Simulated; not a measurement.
Entries from a set of simulations; values are calculated unless marked as measured.

```
GeCl2 monolayer (1T): phonons and vibrational spectra
1.0
     3.93887    0.00000    0.00000
    -1.96944    3.41116    0.00000
     0.00000    0.00000   29.20000
Ge Cl
1 2
Direct
  0.00000 0.00000 0.34247
  0.33333 0.66667 0.39285
  0.66667 0.33333 0.29208
# method: DFT PBE, scalar-relativistic, plane waves, PAW; PAW set soft_1
# program: unnamed code
# settings of one run: cutoff 420 eV, 9×9×1 k-mesh, 3×3×1 q-mesh, fixed occupations, PAW set soft 1
# cost: 5 runs, 5.2 min in all on 8 threads of Arm Neoverse V2, shared host (the runs of this entry)
# notes: Values taken over the cell’s volume include its vacuum. The program’s warnings: phonon interpolation lacks quadrupole term, symmetry narrowed by fft grid and vibrations at or below zero. In a sheet or slab the interpolated bending branch near Γ is rough, since the rotational sum rule isn’t imposed. The starting cell was built on a prototype and not taken from a measurement. These are harmonic frequencies at zero temperature: anharmonic shifts, linewidths and thermal expansion are left out.
# space group after relaxation (within 0.01 Å): P-3m1
# area per atom: 4.48 Å²
# gap on the k-mesh: 2.62 eV
# highest optical mode at the zone centre (no LO-TO term): 247 cm⁻¹
# lowest optical zone-centre mode: -28.5 cm⁻¹
# largest Born charge (third of the trace): 2.97 e
# lowest mode on the q mesh (acoustic modes at Γ apart): -86.4 cm⁻¹
# highest frequency on the path or at a solved wavevector: 247 cm⁻¹
# imaginary modes on the 3×3×1 q mesh: yes
```

[Logs are printed without paths, hosts, clocks, repeated set-up lines and the standing remarks that a program may print on its own settings, such as how far it seeks lower states.]

[Hosts, paths, dates, database ids (printed as entryN), source tags and the programs' standing remarks are cut or masked in the printed files.]
